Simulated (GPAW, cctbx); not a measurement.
## By hand: from a DFT structure factor to an extinction distance in ZrHg3

ZrHg3, Pm-3m (no. 221), a = 4.4582 Å, b = 4.4582 Å, c = 4.4582 Å, α = 90.00°, β = 90.00°, γ = 90.00°.

| atom | mult. | x | y | z |
| --- | --- | --- | --- | --- |
| Hg1 | 3 | 0 | 1/2 | 1/2 |
| Zr1 | 1 | 0 | 0 | 0 |

The structure was built from the Cu3Au structure type, with a starting volume within about 10 % of a database entry's, and then relaxed; it need not be the stable form.

A DFT run (GPAW, PBE, 450 eV, 5×5×5 k-points, Fermi–Dirac width 0.1 eV) gives the static X-ray structure factor of 111 as 236.753 e for the conventional cell; superposed free atoms give 237.154 e. **Problem.** Find the Fourier component V of the crystal potential and the two-beam extinction distance at 300 kV in both cases.

### 1. Geometry

The cell volume is Ω = 88.61 Å³ and d(111) = 2.5739 Å, so g = 1/d = 0.3885 Å⁻¹.

### 2. The nuclei

Electrons feel nuclei as well as electrons, so the nuclear charges are summed with the same phases.

Phase sums Σ exp(2πi h·x), turned so that the total is real and positive: Hg +3.000, Zr +1.000. Then F_Z = 80 × (+3.000) + 40 × (+1.000) = 280.00 e. The electron term has the same sign for this reflection.

### 3. Mott–Bethe

Poisson's equation, term by term, gives V = (e/4πε₀)(F_Z − F)/(πΩg²), with e/4πε₀ = 14.3996 V Å.

The prefactor is 14.3996 × 2.5739²/(π × 88.61) = 0.34268 V per electron. Free atoms: (280.00 − 237.154) × 0.34268 = 14.683 V. Crystal: (280.00 − 236.753) × 0.34268 = 14.820 V. F changes by -0.17 % and V by +0.9 %: the same 0.40 e is measured against F_Z − F = 42.8 e in place of F = 237.2 e.

### 4. Extinction distance

In the two-beam case ξ = 1/(λU) with U = 2γm₀eV/h², that is ξ = 150.41 V Å²/(γλV).

At 300 kV, λ = 0.01969 Å and γ = 1.5871. Free atoms: ξ = 328 Å. Crystal: ξ = 325 Å. The thickness fringes go as sin²(πt/ξ), so the two patterns slip by a quarter of a period when t|1/ξ₁ − 1/ξ₀| = 1/4, at t ≈ 876 nm, thicker than usual samples. Thermal motion, absorption and many-beam coupling, left out here, change a real pattern.

### 5. Answer

V(111) is 14.82 V against 14.68 V, and ξ is 325 against 328 Å. Limits: static atoms, two beams.

Wall times of the underlying runs (ZrHg3), on shared hosts:

| program | run | level | atoms | k-mesh | cutoff | hardware | wall time |
| --- | --- | --- | --- | --- | --- | --- | --- |
| GPAW | relaxation | PBE | 4 | 4×4×4 | 570 eV | 4 MPI ranks of Arm Neoverse N1 | 51 s |
| GPAW | SCF and density | PBE | 4 | 5×5×5 | 450 eV | 4 MPI ranks of Arm Neoverse N1 | 21 s |
| cctbx | structure factors | – | – | – | – | 1 thread of Arm Neoverse N1 | 0.52 s |

Each time is that of one step. Some steps read the files of earlier runs, which need not all be listed here.
